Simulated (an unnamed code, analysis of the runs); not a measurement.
# Scatterers in a linear Cu chain, part 3 of 5

Wanted: T(E), conductance and thermopower of the chain with each of a few defects.

unnamed code; DFT PBE, plane waves, PAW; relaxation of a chain's period (the session's first sound run).

So far, conductance of the lead as this run defines it (G₀): step 3 (bands of the perfect wire) 1.10.

## 5. The open system, 13 atoms, defect one Cu replaced by Zn

This step: DFT PBE, plane waves, PAW; transmission of a junction in a chain (unnamed code).

The cell is now read as a scatterer between two semi-infinite leads, named by two sites one period apart. The scattering states in its self-consistent potential are matched to the leads' states at each energy. One point across is taken, as for a wire in vacuum.

File input.yaml:

```yaml
crystal:
  lattice:
    - [7.5, 0.0, 0.0]
    - [0.0, 7.5, 0.0]
    - [0.0, 0.0, 29.7529504673]
  atoms:
    - { symbol: Cu, position: [0.5, 0.5, 2.0e-10] }
    - { symbol: Cu, position: [0.5, 0.5, 0.0773884477] }
    - { symbol: Cu, position: [0.5, 0.5, 0.1547768952] }
    - { symbol: Cu, position: [0.5, 0.5, 0.2321653432] }
    - { symbol: Cu, position: [0.5, 0.5, 0.3083344019] }
    - { symbol: Cu, position: [0.5, 0.5, 0.3847966474] }
    - { symbol: Zn, position: [0.5, 0.5, 0.4619831545] }
    - { symbol: Cu, position: [0.5, 0.5, 0.5391713887] }
    - { symbol: Cu, position: [0.5, 0.5, 0.615629477] }
    - { symbol: Cu, position: [0.5, 0.5, 0.6918422957] }
    - { symbol: Cu, position: [0.5, 0.5, 0.7678346572] }
    - { symbol: Cu, position: [0.5, 0.5, 0.8452231047] }
    - { symbol: Cu, position: [0.5, 0.5, 0.9226115522] }
kpoints:
  mp_grid: { grid: [1, 1, 5] }
scf:
  occupations: { method: fermi_dirac, width: 0.05 }
hamiltonian:
  xc: pbe
output:
  transmission:
    e_range: [-2, 2]
    de: 0.035
    kmesh: [1, 1]
    reduced_basis: true
    leads: [[12, 0]]
  dos: { projected: true, e_range: [-4, 3] }
  write_potential: true
  write_density: true
  volumetric_format: npy
  elf: true
```

The run is started by

```sh
> dft run input.yaml --threads 4 --pin off --max-ram 8192MiB --backend cpu --events-out ev --progress --plain --runs-dir out
```

Numbers of over 12 decimals in the logs are rounded to 6 here.

The log of the run:

```text
[...]
Crystal: 13 atoms, lattice volume = 1673.603 Å³
Basis set: ecut = 420 eV, 32731 PW (Γ)
Bands: 144, of which v1, the nominal top of the filled ones, is band 120 counted from 1 (119 counted from 0)
Symmetry: 8 space group operations
[...]
k-points: 3 of 5 (time reversal used)
[...]
SCF iter   1: F=—  HF=-82796.921838 eV  |F-HF|=—  |Δ(HF+E_count)|=         —  Δρ=3.01e-3  dr2=1.92e-1  ethr=1.77e-3  ⟨swp⟩=7.3  Hψ=1829  notcnv=0  defer=11
[...]
SCF iter  16: F=-82796.947005 eV  HF=-82796.947005 eV  |F-HF|=3.92e-8  |Δ(HF+E_count)|=   2.62e-8  Δρ=1.70e-6  dr2=6.34e-8  ethr=4.17e-11  ⟨swp⟩=3.0  Hψ=914  notcnv=0
SCF 1 converged in 16 iterations: F = -82796.947005 eV  dr2 = 6.34e-8
[...]
transmission: 37 of 222 steps passed
transmission: 74 of 222 steps passed
[...]
transmission: 222 of 222 steps passed
WARN: The output density's exchange-correlation potential varies sharply where the density is thin. Do not read a vacuum level from v_tot or v_xc, or from such a field of the output density. On a cell that repeats whose density bears no net charge and no dipole along the vacuum's axis use v_es (v_loc + v_h of the components); under efield.dipole_correction with no amplitude use v_es + v_field, which holds any externa [...]
SCF converged after 16 iterations
Free energy (F): -82796.947005 eV
[...]
Internal energy: -82796.798675 eV  (E = F + TS)
E sigma→0 (E₀):  -82796.872840 eV
Entropy (-TS):   -0.148329 eV (-11.410 meV/atom)
Fermi energy:    -3.155472 eV
[...]
--- Band table (eV) ---
  k-point 0: bands = [... 116 lower, -3.3655, -3.3125, -3.2599, -3.2599, -2.8120, -2.7976, -1.3814, -1.2901, ... 20 higher]
  k-point 1: bands = [... 116 lower, -3.3599, -3.3121, -3.2617, -3.2617, -3.0194, -2.5586, -1.6704, -0.9925, ... 20 higher]
  k-point 2: bands = [... 116 lower, -3.3511, -3.3090, -3.2650, -3.2650, -3.2002, -2.2848, -1.9856, -0.6606, ... 20 higher]
--- Transmission ---
  basis      : 497 plane waves across, 37 finite elements along
  points     : 1, standing for a mesh of 1 x 1
[...]
crystal 0  : Cu1, at the sites [12, 0], period 2.3025 Å, over 16.12 Å; its Hamiltonian steps by up to 3.4 meV
[...]
filled         : 49.1 meV over the level at which it is neutral
    channels       : 1.000000e0 a spin
[...]
junction   : crystal 0 to crystal 0, 0.45 to 27.90 Å
    transmission   : 9.944910e-1 a spin
    error estimate : 3.999942e-5 a spin from the reduction of the transverse basis, at the most 1.610932e-3 at -0.775000 eV
    conductance    : 1.3727e14 S/m² at 300 K (1.3902e14 on every other energy)
    error estimate : 1.3 % from the energy spacing and 0.0 % from band edges of the leads and from resonances (wavevectors taken as independent; lower de), 0.0 % from the reduction of the transverse basis, 0.1 % from the steps of its leads' Hamiltonians or their offsets (lay more layers), 0.9 % from the distance to neutral
    resistance     : 5.4783e-4 Ω µm² beyond half of each lead's own
```

The job ended after 75 s (4 threads of Arm Neoverse V1, shared host; peak memory 3.2 GiB).

This step gave:

- energy at zero smearing: -82796.8728 eV
- transmission at the energy nearest the Fermi level, one spin: 0.9945
- step of the lead's Hamiltonian: 3.4 meV
- conductance of the junction: 0.9966 G₀

The transmission, one spin by energy, zero at the Fermi level:

```csv
energy (eV),"transmission, one spin"
-2.000,0.979
-1.790,0.978
-1.685,1.27
-1.615,1.15
-1.440,1.25
-1.405,1.24
-1.195,0.946
-0.985,1.05
-0.810,1.03
-0.600,1.09
-0.390,1.07
-0.215,1.06
-0.005,0.994
0.205,0.996
0.415,0.999
0.590,1.000
0.800,0.999
1.010,0.996
1.185,0.993
1.395,0.987
1.605,0.981
1.815,0.972
```

Table of open channels of the lead, one spin by energy, zero at the Fermi level:

```csv
energy (eV),"open channels of the lead, one spin"
-2.00,1
-1.90,1
-1.79,1
-1.69,3
-1.58,3
-1.48,3
-1.37,3
-1.23,3
-1.12,3
-1.02,4
-0.92,4
-0.81,6
-0.70,6
-0.60,6
-0.49,6
-0.39,4
-0.28,4
-0.18,4
-0.07,1
-0.01,1
0.07,1
0.17,1
0.28,1
0.38,1
0.48,1
0.59,1
0.69,1
0.80,1
0.91,1
1.01,1
1.11,1
1.22,1
1.36,1
1.47,1
1.57,1
1.68,1
1.78,1
1.89,1
1.99,1
```

Projected DOS an atom over height of the atomic layer and energy from the Fermi level. Layers: Cu Cu Cu Cu Cu Cu Zn Cu Cu Cu Cu Cu Cu (hydrogen named only where alone); broadened by a Gaussian of 0.15 eV, since few k-points sample the long cell.

Ten even steps from '0' (0.0 states/eV) to '9' (12.6 states/eV), each cell a mean:
```
0000000000000
0000000000000
0000000000000
0000000000000
0000000000000
0000000000000
2233200023322
5555620265555
8886840586788
6666590956666
2323260623232
2222130312222
2222330222222
1111110111111
0000000000000
0000000000000
0000000000000
0000000000000
0000000000000
0000000000000
0000001000000
0000000000000
```
Columns: height of the atomic layer (Å) from 6.0e-9 to 27.5; rows upwards: energy from the Fermi level (eV) from -3.98 to 1.47.

Electrostatic potential energy in the ca plane at fractional y = 0.500, with atoms of Cu and Zn within 0.2 Å of it. With pseudopotentials it is smooth inside the atoms' cores, unlike the true potential.

Values in eV, 11 rows by 16 columns, each cell a mean:
```
  2   2   2   2   2   2   2   2   2   2   2   2   2   2   2   2
  2   2   2   2   2   2   2   2   1   1   2   2   2   2   2   2
  2   2   2   2   2   2   2   1   1   1   1   1   2   2   2   2
 -1   0  -2   0  -1   0  -1  -1  -1  -3   0  -2   0  -1   0   0
-27 -10 -34  -7 -33 -13 -25 -22 -14 -29  -8 -35 -10 -28 -18 -19
-44 -19 -52 -16 -51 -24 -40 -37 -23 -43 -16 -52 -19 -46 -32 -33
-16  -5 -21  -4 -20  -7 -15 -13  -9 -19  -4 -21  -5 -17 -10 -11
  0   1   0   1   0   1   0   0   0  -1   0   0   1   0   1   1
  2   2   2   2   2   2   2   1   1   1   1   2   2   2   2   2
  2   2   2   2   2   2   2   2   1   1   2   2   2   2   2   2
  2   2   2   2   2   2   2   2   2   2   2   2   2   2   2   2
```
Columns run along c (16.0 Å, from fractional 0.15 to 0.69 of the cell; values clipped at the 3rd and 97th percentile), rows up along a (7.5 Å). Atoms in or near the plane, at fractional coordinates: Cu at (0.15, 0.50), Cu at (0.23, 0.50), Cu at (0.31, 0.50), Cu at (0.38, 0.50), Zn at (0.46, 0.50), Cu at (0.54, 0.50), Cu at (0.62, 0.50), Cu at (0.69, 0.50).

Valence density in the ca plane at fractional y = 0.500, with atoms of Cu and Zn within 0.2 Å of it. It is the smooth field of the valence electrons, not physical close to the nuclei.

Ten steps, logarithmic in the rise over the least value, from '0' (0 e/Å³) to '9' (52 e/Å³), each cell a mean:
```
00000000000000000000000000000000000000000000
00000000000000000000000000000000000000000000
00000000000000000000000000000000000000000000
00000000000000000000000000000000000000000000
00000000000000000000000000000000000000000000
00000000000000000000000000000000000000000000
00000000000000000000000000000000000000000000
21000121000122100122100011100012210012210001
64101465211466311366411145411146621136631125
97212798411699511599621268621269941159962148
86212687311588411478511257521258731148851137
42101243100243200134210123210124310023420013
10000010000010000001000000000001000000100000
00000000000000000000000000000000000000000000
00000000000000000000000000000000000000000000
00000000000000000000000000000000000000000000
00000000000000000000000000000000000000000000
00000000000000000000000000000000000000000000
00000000000000000000000000000000000000000000
00000000000000000000000000000000000000000000
```
Columns run along c (16.0 Å, from fractional 0.15 to 0.69 of the cell), rows up along a (7.5 Å). Atoms in or near the plane, at fractional coordinates: Cu at (0.15, 0.50), Cu at (0.23, 0.50), Cu at (0.31, 0.50), Cu at (0.38, 0.50), Zn at (0.46, 0.50), Cu at (0.54, 0.50), Cu at (0.62, 0.50), Cu at (0.69, 0.50).

ELF in the ca plane at fractional y = 0.500, with atoms of Cu and Zn within 0.2 Å of it. It is the smooth field of the valence electrons, not physical close to the nuclei.

Ten even steps from '0' (0.00) to '9' (0.86), each cell a mean:
```
00000000000000000000000000000000000000000000
00000000000000000000000000000000000000000000
00000000000000000000000000000000000000000000
11000111000111100011100000000011100011110001
11111111111111111111111112111111111111111111
22222222222222222222223333332222222222222222
22222222222222222222233332333322222222222222
22222222222222222222224322234222222222222222
42222343222244222244223210123224422224422223
95222597222498322389423100023249822238932227
74222475222376222267323200023237622226732225
22222222222222222222223221223222222222222222
22222222222222222222234322234322222222222222
22222222222222222222223333333222222222222222
22111111111222211122222222222222211122221111
11111111111111111111111111111111111111111111
00000000000000000000000000000000000000000000
00000000000000000000000000000000000000000000
00000000000000000000000000000000000000000000
00000000000000000000000000000000000000000000
```
Columns run along c (16.0 Å, from fractional 0.15 to 0.69 of the cell), rows up along a (7.5 Å). Atoms in or near the plane, at fractional coordinates: Cu at (0.15, 0.50), Cu at (0.23, 0.50), Cu at (0.31, 0.50), Cu at (0.38, 0.50), Zn at (0.46, 0.50), Cu at (0.54, 0.50), Cu at (0.62, 0.50), Cu at (0.69, 0.50).

By hand: the program gives 1.3727 × 10^14 S/m² over the cell's cross-section of 56.25 Å² = 5.625 × 10^-19 m², so one cell conducts 7.721 × 10^-5 S. Divided by G0 = 2e²/h = 7.748 × 10^-5 S this is 0.997 G0, a resistance of 13.0 kΩ.

The conductance is 0.997 G₀, with 1 channel a spin open in the lead. The lead's Hamiltonian steps by 3.4 meV, which the program lets pass, though it counts in the error estimate.

## 6. Landauer integrals, 13 atoms

This step: Landauer integrals over the computed T(E), interpolated linearly between its energies (analysis of the runs above).

Conductance and thermopower are moments of T(E) over the thermal window; sliding the window along E stands for a gate that leaves T(E) rigid.

This step gave:

- conductance at 300 K, interpolated from T(E): 0.9966 G₀
- thermopower at 300 K: 0.7515 μV/K
- Lorenz number over L0: 1.010

T(E) held rigid; rough near sharp steps of T(E). Conductance at 300 K against shift of the leads' level:

```csv
shift of the leads' level (eV),conductance at 300 K (G₀)
-1.65,1.17
-1.55,1.19
-1.45,1.23
-1.40,1.22
-1.30,1.13
-1.20,0.939
-1.10,0.740
-1.05,0.900
-0.95,1.03
-0.85,1.02
-0.75,1.06
-0.65,1.08
-0.60,1.09
-0.50,1.08
-0.40,1.07
-0.30,1.06
-0.20,1.06
-0.15,1.05
-0.05,1.01
0.05,0.995
0.15,0.996
0.20,0.996
0.30,0.998
0.40,0.999
0.50,1.000
0.60,1.000
0.65,1.000
0.75,0.999
0.85,0.998
0.95,0.997
1.05,0.995
1.10,0.994
1.20,0.992
1.30,0.990
1.40,0.987
1.45,0.986
1.55,0.982
1.65,0.979
```

T(E) held rigid; rough near sharp steps of T(E). Table of thermopower at 300 K by shift of the leads' level:

```csv
shift of the leads' level (eV),thermopower at 300 K (μV/K)
-1.6,-1.69
-1.4,2.90
-1.2,18.8
-1.0,-7.79
-0.8,-2.60
-0.6,-0.0743
-0.4,0.659
-0.2,0.428
0.0,0.752
0.2,-0.104
0.4,-0.0665
0.6,0.00209
0.8,0.0664
1.0,0.120
1.2,0.167
1.4,0.215
1.6,0.275
```

The two levels move by half the bias each and T(E) is held rigid. Table of current from the zero-bias T(E) by bias:

```csv
bias (V),current from the zero-bias T(E) (μA)
0.000,0
0.100,7.73
0.200,15.5
0.300,23.4
0.400,31.4
0.500,39.4
0.600,47.3
0.700,55.3
0.800,63.3
0.900,71.4
1.000,79.4
1.100,87.5
1.200,95.6
1.300,104
1.400,112
1.500,120
1.600,128
1.700,135
1.800,143
1.900,151
2.000,159
```

By hand, Mott's formula: S = −(π²k²T/3e) d ln T/dE, and π²k²T/3e = 7.33 μV/K × eV at 300 K. The computed T is 0.996 at -0.075 eV and 0.995 at +0.065 eV, so d ln T/dE ≈ -0.00846 per eV and S ≈ 0.0620 μV/K, against 0.752 from the integrals.

The thermopower is 0.752 μV/K. The Lorenz ratio is 1.01, where the Wiedemann-Franz law gives 1. Moving the level by up to 0.1 eV either way gives -0.043 to 3.7 μV/K.

(Part 3 of 5 ends here.)

[Logs are printed without paths, hosts, clocks, repeated set-up lines and the standing remarks that a program may print on its own settings, such as how far it seeks lower states.]

[Hosts, paths, dates, database ids (printed as entryN), source tags and the programs' standing remarks are cut or masked in the printed files.]
